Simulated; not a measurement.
# What other settings do to the phonons of GeF2 monolayer (1T), part 2 of 2

Which inputs matter for the phonons of GeF2 monolayer (1T), and which break the run?

DFT PBEsol, scalar-relativistic, plane waves, PAW.

So far, highest frequency on the path or at a solved wavevector (cm⁻¹): step 3 (phonons on a q mesh) 356.

## (4) Test: a key typed from memory

The change under test: a key typed from memory. Against the base run the input also has no typed dielectric and Born tensors, no q mesh and a cap on SCF iterations.

input.yaml

```yaml
crystal:
  lattice:
    - [3.5372703465, 0.0, 0.0]
    - [-1.7686351732, 3.0633659801, 0.0]
    - [0.0, 0.0, 27.6]
  atoms:
    - { symbol: Ge, position: [0.0, 0.0, 0.3623188406] }
    - { symbol: F, position: [0.3333333333, 0.6666666667, 0.3974714677] }
    - { symbol: F, position: [0.6666666667, 0.3333333333, 0.3271662134] }
  periodic: [true, true, false]
kpoints:
  mp_grid: { grid: [12, 12, 1] }
hamiltonian:
  xc: pbesol
scf:
  occupations: { method: fixed }
  max_iter: 80
output:
  eigenvalues: true
phonons:
  method: dfpt
  q_mesh: [2, 2, 2]
```

The run is started by

```sh
$ dft run input.yaml --threads 8 --pin off --max-ram 14336MiB --backend cpu --events-out ev --progress --plain --runs-dir out
```

Numbers of over 12 decimals in the logs are rounded to 6 here.

The program printed:

```text
Error: YAML parse error: error: line 22 column 3: unknown field `q_mesh`, expected one of method, supercell, amplitude, qpath, qmesh, interpolated_qmesh, qpoints, eigenvectors, temperatures, dr2_threshold, exx_dynamical_matrix_threshold, symmetry_images, mixed_precision, dielectric, raman, dynamical_quadrupoles, non_analytic_term, field_mesh, carrier_screening, isolated, response_accuracy, lo_to_directions, rigid_mot [...]
  --> <input>:22:3
   |
20 | phonons:
21 |   method: dfpt
22 |   q_mesh: [2, 2, 2]
   |   ^ unknown field `q_mesh`, expected one of method, supercell, amplitude, qpath, qmesh, interpolated_qmesh, qpoints, eigenvectors, temperatures, dr2_threshold, exx_dynamical_matrix_threshold, symmetry_images, mixed_precision, dielectric, raman, dynamical_quadrupoles, non_analytic_term, field_mesh, carrier_screening, isolated, response_accuracy, lo_to_directions, rigid_motions, displaced_sites, displacement_patterns, masses, electron_phonon_deformation_potentials, third_order, lattice_thermal_conductivity, electrical_resistivity, superconductivity, electron_phonon_force_constants, electron_occupations, carrier_mobility, self_consistent, thermal_expansion, commensurate_couplings
```

Run time: 0.01 s. Hardware: 8 threads of Intel Xeon 6975P-C (Granite Rapids), shared host; peak memory 0.11 GiB.

The input was rejected at the start.

The program's message: “Error: YAML parse error: error: line 22 column 3: unknown field `q_mesh`, expected one of method, supercell, amplitude, qpath, qmesh, interpolated_qmesh, qpoints, eigenvectors, temperatures, dr2_thres …”

A key was misspelt on purpose.

## (5) Test: Gaussian smearing 0.3 eV

The change under test: Gaussian smearing 0.3 eV. Smearing changes how the states near the Fermi level or the gap screen a displacement. Against the base run the input also has a 2×2×1 q mesh and no typed dielectric and Born tensors.

input.yaml, the sections that differ from step 4:

```yaml
scf:
  occupations: { method: gaussian, width: 0.3 }
phonons:
  method: dfpt
  qmesh: [2, 2, 1]
  temperatures: { t_max: 1000, t_step: 50 }
  qpath:
    path:
      - [0.0, 0.0, 0.0]
      - [0.5, 0.0, 0.0]
      - [0.33333333, 0.33333333, 0.0]
      - [0.0, 0.0, 0.0]
    npoints: 10
# crystal, kpoints, hamiltonian, output: as in step 4
```

The program printed:

```text
[...]
Crystal: 3 atoms, lattice volume = 299.072 Å³
Basis set: ecut = 420 eV, 5787 PW (Γ), exchange–correlation on 48×48×384 points (8 copies of the dense FFT grid, shifted against one another)
Bands: 18, of which v1, the nominal top of the filled ones, is band 14 counted from 1 (13 counted from 0)
Symmetry: 12 space group operations
k-points: 19 of 144 (irreducible under 6 space group operations, time reversal used)
[...]
SCF iter   1: F=—  HF=-5854.239035 eV  |F-HF|=—  |Δ(HF+E_count)|=         —  Δρ=3.48e-3  dr2=2.79e-2  ethr=1.77e-3  ⟨swp⟩=7.9  Hψ=1986  notcnv=0
[...]
SCF iter   9: F=-5854.238061 eV  HF=-5854.238061 eV  |F-HF|=7.28e-12  |Δ(HF+E_count)|=  1.09e-10  Δρ=6.27e-8  dr2=3.60e-12  ethr=1.00e-12  ⟨swp⟩=11.2  Hψ=2676  notcnv=0
SCF 1 converged in 9 iterations: F = -5854.238061 eV  dr2 = 3.60e-12
[...]
WARN: eigensolver did not converge in 10 slots of this pass, the one above among them; of largest residual over every band (k=16): 1 band(s) unlocked (lowest unlocked band 17, counted from 0; max residual 1.12e-4 eV among the unlocked bands, 1.12e-4 eV over every band); of lowest unlocked band (k=1): band 17
[...]
SCF converged after 9 iterations
Free energy (F): -5854.238061 eV
[...]
Internal energy: -5854.238061 eV  (E = F + TS)
E sigma→0 (E₀):  -5854.238061 eV
Fermi energy:    -5.394967 eV
[...]
--- Band table (eV; the first three rows and the last of 19) ---
  k-point 0: bands = [... 10 lower, -10.3534, -10.3534, -9.7119, -8.7788, -4.1549, -0.3043, -0.2808, -0.2808]
  k-point 1: bands = [... 10 lower, -10.2992, -10.2387, -9.6685, -8.5947, -4.0179, -0.6432 (-0.6433°), -0.2220, -0.0768]
  k-point 2: bands = [... 10 lower, -10.2963, -10.1325, -9.6111, -8.1727, -3.6583, -1.1321 (-1.1320°), -0.0658, 0.2458]
  k-point 18: bands = [... 10 lower, -10.8014, -9.6934, -9.6934, -6.6761, -1.6019, -0.9976, -0.9976, 3.7221]
  ° read free of the cell's end (the report's vacuum.weakly_bound_levels)
[...]
ASR residual: 3.520e-5 → 0.000e0 eV/Å²; symmetrization residual: 4.101e-6 eV/Å²
[...]
ASR residual per site (eV/Å²): 3.52e-5 1.92e-5 1.78e-5
  Γ frequencies (cm⁻¹): -163.60 -163.60 0.00 0.00 0.00 222.10 222.10 261.11 291.50
--- Phonons (arbitrary-q DFPT): 2 irreducible q on the 2×2×1 mesh ---
[...]
interpolated dispersion: 31 rows × 9 modes
[...]
```

Elapsed: 23 s, on 8 threads; peak memory 1.4 GiB.

This step gave:

```yaml
sum_rule_residual_before_enforcement: 3.52e-5 eV/Å²
highest_frequency_on_the_path_or_at_a_solved_wavevector: 339.4 cm⁻¹
```

Frequencies (cm⁻¹) solved at each irreducible wavevector; negative means imaginary. Frequencies by wavevector, by row:

```csv
q in reciprocal lattice units,star,mode 1,mode 2,mode 3,mode 4,mode 5,mode 6,mode 7,mode 8,mode 9
0 0 0,1,-163.6,-163.6,0,0,0,222.1,222.1,261.1,291.5
0 -0.5 0,3,-207.4,-205.6,58.1,103.7,153.3,165.8,204.6,279.8,339.4
```

Without the LO-TO term. Patterns of degenerate modes are one choice out of their space. Modes at Γ, with each element's share of the kinetic energy (negative means imaginary):

```csv
mode,frequency (cm⁻¹),symmetry,Ge %,F %
1,-163.6,Eu,34,66
2,-163.6,Eu,34,66
3,0.0,acoustic,66,34
4,0.0,acoustic,66,34
5,0.0,acoustic,66,34
6,222.1,Eg,0,100
7,222.1,Eg,0,100
8,261.1,A1g,0,100
9,291.5,A2u,34,66
```

With Gaussian smearing 0.3 eV the modes at Γ move by less than 0.1 cm⁻¹. The gap is many times the width, so the smearing changes the occupations by next to nothing.

## (6) Test: a typed displacement of 0.08 Å

The change under test: a typed displacement of 0.08 Å. A short step drowns in force noise and a long one picks up anharmonic terms. Against the base run the input also has finite displacements, to which this key belongs, in place of linear response, in a 2×2×1 supercell and no typed dielectric and Born tensors.

Changes to input.yaml since step 5:

```diff
@@ -15,3 +15,3 @@
 scf:
-  occupations: { method: gaussian, width: 0.3 }
+  occupations: { method: fixed }
 output:
@@ -19,4 +19,4 @@
 phonons:
-  method: dfpt
-  qmesh: [2, 2, 1]
+  method: fd
+  supercell: [2, 2, 1]
   temperatures: { t_max: 1000, t_step: 50 }
@@ -29 +29,2 @@
     npoints: 10
+  amplitude: 0.08
```

The program printed:

```text
[...]
Crystal: 12 atoms, lattice volume = 1196.289 Å³
Basis set: ecut = 420 eV, 23391 PW (Γ), exchange–correlation on 96×96×384 points (8 copies of the dense FFT grid, shifted against one another)
Bands: 68, of which v1, the nominal top of the filled ones, is band 56 counted from 1 (55 counted from 0)
Symmetry: 48 space group operations
k-points: 7 of 36
[...]
SCF iter   1: F=—  HF=-23416.952245 eV  |F-HF|=—  |Δ(HF+E_count)|=         —  Δρ=2.15e-7  dr2=1.97e-10  ethr=8.93e-12  ⟨swp⟩=2.1  Hψ=805  notcnv=0
[...]
SCF iter   2: F=-23416.952245 eV  HF=-23416.952245 eV  |F-HF|=3.02e-10  |Δ(HF+E_count)|=  1.82e-11  Δρ=7.79e-8  dr2=3.49e-11  ethr=1.00e-12  ⟨swp⟩=5.4  Hψ=1573  notcnv=0
SCF 1 converged in 2 iterations: F = -23416.952245 eV  dr2 = 3.49e-11
[...]
Symmetry: 2 space group operations
k-points: 13 of 36 (time reversal used)
iter 1 solved again at ethr=1.40e-5 eV; its pass at ethr=3.10e-3 eV (dr2=1.57e-2 eV) is discarded
[...]
SCF iter  12: F=-23416.946580 eV  HF=-23416.946580 eV  |F-HF|=2.22e-10  |Δ(HF+E_count)|=  6.55e-11  Δρ=6.54e-8  dr2=3.06e-11  ethr=1.00e-12  ⟨swp⟩=5.0  Hψ=4165  notcnv=0
SCF 2 converged in 12 iterations: F = -23416.946580 eV  dr2 = 3.06e-11
[...]
SCF iter  10: F=-23416.945440 eV  HF=-23416.945440 eV  |F-HF|=2.47e-10  |Δ(HF+E_count)|=  2.91e-11  Δρ=7.97e-8  dr2=3.30e-11  ethr=1.00e-12  ⟨swp⟩=6.0  Hψ=3509  notcnv=0
SCF 3 converged in 10 iterations: F = -23416.945440 eV  dr2 = 3.30e-11
[...]
SCF iter  12: F=-23416.939206 eV  HF=-23416.939206 eV  |F-HF|=2.11e-10  |Δ(HF+E_count)|=  1.24e-10  Δρ=6.49e-8  dr2=2.56e-11  ethr=1.00e-12  ⟨swp⟩=5.6  Hψ=3487  notcnv=0
SCF 4 converged in 12 iterations: F = -23416.939206 eV  dr2 = 2.56e-11
[...]
SCF iter  10: F=-23416.939206 eV  HF=-23416.939206 eV  |F-HF|=4.00e-11  |Δ(HF+E_count)|=  2.91e-11  Δρ=7.76e-8  dr2=3.94e-11  ethr=1.00e-12  ⟨swp⟩=6.1  Hψ=3609  notcnv=0
SCF 5 converged in 10 iterations: F = -23416.939206 eV  dr2 = 3.94e-11
the harmonic batch is solved at displacements of 0.04 Å and a dr2 threshold of 1.0e-9 eV too, to whose constants those of the typed 0.08 Å and 1.0e-9 eV are held (scf.occupations.method, Limitations)
SCF iter   1: F=—  HF=-23416.952245 eV  |F-HF|=—  |Δ(HF+E_count)|=         —  Δρ=2.15e-7  dr2=1.97e-10  ethr=8.93e-12  ⟨swp⟩=2.1  Hψ=805  notcnv=0
SCF iter   2: F=-23416.952245 eV  HF=-23416.952245 eV  |F-HF|=3.02e-10  |Δ(HF+E_count)|=  1.82e-11  Δρ=7.79e-8  dr2=3.49e-11  ethr=1.00e-12  ⟨swp⟩=5.4  Hψ=1573  notcnv=0
SCF 6 converged in 2 iterations: F = -23416.952245 eV  dr2 = 3.49e-11
[...]
SCF iter  12: F=-23416.950768 eV  HF=-23416.950768 eV  |F-HF|=5.68e-10  |Δ(HF+E_count)|=  1.46e-11  Δρ=4.97e-8  dr2=1.74e-11  ethr=1.00e-12  ⟨swp⟩=5.2  Hψ=3201  notcnv=0
SCF 7 converged in 12 iterations: F = -23416.950768 eV  dr2 = 1.74e-11
[...]
SCF iter  11: F=-23416.950628 eV  HF=-23416.950628 eV  |F-HF|=2.22e-10  |Δ(HF+E_count)|=  7.28e-12  Δρ=5.61e-8  dr2=3.37e-11  ethr=1.00e-12  ⟨swp⟩=5.8  Hψ=3607  notcnv=0
SCF 8 converged in 11 iterations: F = -23416.950628 eV  dr2 = 3.37e-11
[...]
SCF iter  11: F=-23416.949012 eV  HF=-23416.949012 eV  |F-HF|=1.78e-10  |Δ(HF+E_count)|=  8.00e-11  Δρ=6.70e-8  dr2=3.68e-11  ethr=1.00e-12  ⟨swp⟩=5.2  Hψ=3329  notcnv=0
SCF 9 converged in 11 iterations: F = -23416.949012 eV  dr2 = 3.68e-11
[...]
SCF iter  11: F=-23416.949012 eV  HF=-23416.949012 eV  |F-HF|=3.78e-10  |Δ(HF+E_count)|=  5.82e-11  Δρ=5.53e-8  dr2=2.16e-11  ethr=1.00e-12  ⟨swp⟩=5.2  Hψ=3389  notcnv=0
SCF 10 converged in 11 iterations: F = -23416.949012 eV  dr2 = 2.16e-11
WARN: the harmonic batch is taken at displacements of 0.04 Å and a dr2 threshold of 1.0e-9 eV from here on, in place of the typed 0.08 Å and 1.0e-9 eV, a step that its levels, its solves or its constants may not bear out (scf.occupations.method, Limitations); of what is allowed (1 % of a squared frequency or a pattern's product, and what the solves leave) the two part by 3.11
[...]
SCF iter   1: F=—  HF=-23416.952245 eV  |F-HF|=—  |Δ(HF+E_count)|=         —  Δρ=2.15e-7  dr2=1.97e-10  ethr=8.93e-12  ⟨swp⟩=2.1  Hψ=805  notcnv=0
SCF iter   2: F=-23416.952245 eV  HF=-23416.952245 eV  |F-HF|=3.02e-10  |Δ(HF+E_count)|=  1.82e-11  Δρ=7.79e-8  dr2=3.49e-11  ethr=1.00e-12  ⟨swp⟩=5.4  Hψ=1573  notcnv=0
SCF 11 converged in 2 iterations: F = -23416.952245 eV  dr2 = 3.49e-11
[...]
SCF iter  10: F=-23416.951868 eV  HF=-23416.951868 eV  |F-HF|=2.80e-10  |Δ(HF+E_count)|=  1.09e-10  Δρ=6.81e-8  dr2=1.58e-11  ethr=1.00e-12  ⟨swp⟩=6.0  Hψ=3642  notcnv=0
SCF 12 converged in 10 iterations: F = -23416.951868 eV  dr2 = 1.58e-11
[...]
SCF iter  10: F=-23416.951850 eV  HF=-23416.951850 eV  |F-HF|=1.78e-10  |Δ(HF+E_count)|=  4.73e-11  Δρ=8.55e-8  dr2=2.96e-11  ethr=1.00e-12  ⟨swp⟩=6.0  Hψ=3752  notcnv=0
SCF 13 converged in 10 iterations: F = -23416.951850 eV  dr2 = 2.96e-11
[...]
SCF iter  10: F=-23416.951439 eV  HF=-23416.951439 eV  |F-HF|=7.64e-11  |Δ(HF+E_count)|=  1.13e-10  Δρ=5.24e-8  dr2=1.78e-11  ethr=1.00e-12  ⟨swp⟩=6.0  Hψ=3771  notcnv=0
SCF 14 converged in 10 iterations: F = -23416.951439 eV  dr2 = 1.78e-11
[...]
SCF iter  10: F=-23416.951439 eV  HF=-23416.951439 eV  |F-HF|=2.04e-10  |Δ(HF+E_count)|=  1.71e-10  Δρ=6.73e-8  dr2=3.61e-11  ethr=1.00e-12  ⟨swp⟩=6.0  Hψ=3761  notcnv=0
SCF 15 converged in 10 iterations: F = -23416.951439 eV  dr2 = 3.61e-11
the harmonic batch is taken at displacements of 0.02 Å and a dr2 threshold of 1.0e-9 eV from here on, in place of 0.04 Å and 1.0e-9 eV, a step that its levels, its solves or its constants may not bear out (scf.occupations.method, Limitations); of what is allowed (1 % of a squared frequency or a pattern's product, and what the solves leave) the two part by 0.73
SCF converged after 2 iterations
Free energy (F): -23416.952245 eV
[...]
Internal energy: -23416.952245 eV  (E = F + TS)
E sigma→0 (E₀):  -23416.952245 eV
Fermi energy:    -6.676061 eV
[...]
--- Forces (eV/Å), atoms counted from 1 ---
  atom   1  Ge    -0.00000000    -0.00000000     0.00000000
  atom   2  F     -0.00000000     0.00000000    -0.00002652
  atom   3  F      0.00000000    -0.00000000     0.00002652
  atom   4  Ge    -0.00000000     0.00000000     0.00000000
  atom   5  F     -0.00000000     0.00000000    -0.00002652
  atom   6  F      0.00000000    -0.00000000     0.00002652
  atom   7  Ge    -0.00000000    -0.00000000    -0.00000000
  atom   8  F     -0.00000000     0.00000000    -0.00002652
  atom   9  F      0.00000000    -0.00000000     0.00002652
  atom  10  Ge    -0.00000000    -0.00000000    -0.00000000
  atom  11  F     -0.00000000     0.00000000    -0.00002652
  atom  12  F      0.00000000    -0.00000000     0.00002652
  max |Σ_I F_I| component: 7.52e-18 eV/Å
--- Band table (eV; the first three rows and the last of 7) ---
  k-point 0: bands = [... 52 lower, -8.7789, -7.0138, -7.0138, -7.0138, -4.1549, -2.9018, -2.9018, -2.9018, ... 8 higher]
  k-point 1: bands = [... 52 lower, -8.5947, -7.0906, -6.9829, -6.9829, -4.0179, -2.9078, -2.7589, -2.7589, ... 8 higher]
  k-point 2: bands = [... 52 lower, -8.1727, -7.3259, -6.9217, -6.9217, -3.6583, -2.9693, -2.3836, -2.3836, ... 8 higher]
  k-point 6: bands = [... 52 lower, -7.4853, -7.4853, -7.4853, -6.6761, -2.8989, -2.8989, -2.8989, -1.6642, ... 8 higher]
  ° read free of the cell's end (the report's vacuum.weakly_bound_levels)
--- Phonons: 4 displaced members + reference (amplitude 0.02 Å, Σ member SCF iterations 40) ---
  symmetry images taken by strict's conditions (phonons.symmetry_images: auto; settled by no image being taken that strict refuses)
  ASR residual: 9.936e-4 → 0.000e0 eV/Å²; symmetrization residual: 4.362e-4 eV/Å²
  largest component of a force at the reference: 2.7e-5 eV/Å
  ASR residual per site (eV/Å²): 9.94e-4 3.85e-4 3.85e-4
  Γ frequencies (cm⁻¹): -163.41 -163.41 0.00 0.00 0.00 222.20 222.20 261.17 291.56
[...]
```

Run time: 76 s. Hardware: 8 threads; peak memory 3.4 GiB; 9.8 min of CPU time.

This step gave:

```yaml
atoms_in_the_supercell: 12
sum_rule_residual_before_enforcement: 9.94e-4 eV/Å²
lowest_frequency_on_the_path: -207.2 cm⁻¹
highest_frequency_on_the_path_or_at_a_solved_wavevector: 339.5 cm⁻¹
highest_optical_mode_at_the_zone_centre_no_lo_to_term: 291.6 cm⁻¹
lowest_optical_zone_centre_mode: -163.4 cm⁻¹
```

Without the LO-TO term. Patterns of degenerate modes are one choice out of their space. Modes at Γ, with each element's share of the kinetic energy (negative means imaginary):

```csv
mode,frequency (cm⁻¹),symmetry,Ge %,F %
1,-163.4,Eu,34,66
2,-163.4,Eu,34,66
3,0.0,acoustic,66,34
4,0.0,acoustic,66,34
5,0.0,acoustic,66,34
6,222.2,Eg,0,100
7,222.2,Eg,0,100
8,261.2,A1g,0,100
9,291.6,A2u,34,66
```

With finite displacements and a typed displacement of 0.08 Å in place of linear response, the modes at Γ move by up to 0.2 cm⁻¹. The program judged the typed step too long and went on with 0.02 Å, as its log says.

## (7) What came out

| Quantity | Value |
| --- | --- |
| highest optical mode at the zone centre (no LO-TO term), base | 292 cm⁻¹ |
| lowest optical zone-centre mode, base | -164 cm⁻¹ |
| highest optical mode at the zone centre (no LO-TO term), Gaussian smearing 0.3 eV | 292 cm⁻¹ |
| lowest optical zone-centre mode, Gaussian smearing 0.3 eV | -164 cm⁻¹ |
| highest optical mode at the zone centre (no LO-TO term), a typed displacement of 0.08 Å | 292 cm⁻¹ |
| lowest optical zone-centre mode, a typed displacement of 0.08 Å | -163 cm⁻¹ |

What this shows: With a key typed from memory the run was refused at the start: a misspelt key. With Gaussian smearing 0.3 eV the modes at Γ move by less than 0.1 cm⁻¹. The gap is many times the width, so the smearing changes the occupations by next to nothing. With finite displacements and a typed displacement of 0.08 Å in place of linear response, the modes at Γ move by up to 0.2 cm⁻¹. The program judged the typed step too long and went on with 0.02 Å, as its log says. The base run itself has imaginary modes: it ran to its end, but the structure is not a minimum. In a sheet or slab the interpolated bending branch near Γ is rough, since the rotational sum rule isn't imposed. Dielectric tensors refer to the cell with its vacuum. The starting cell was built on a prototype and not taken from a measurement. These are harmonic frequencies at zero temperature: anharmonic shifts, linewidths and thermal expansion are left out.

[Logs are printed without paths, hosts, clocks, repeated set-up lines and the standing remarks that a program may print on its own settings, such as how far it seeks lower states.]

[Hosts, paths, dates, database ids (printed as entryN), source tags and the programs' standing remarks are cut or masked in the printed files.]
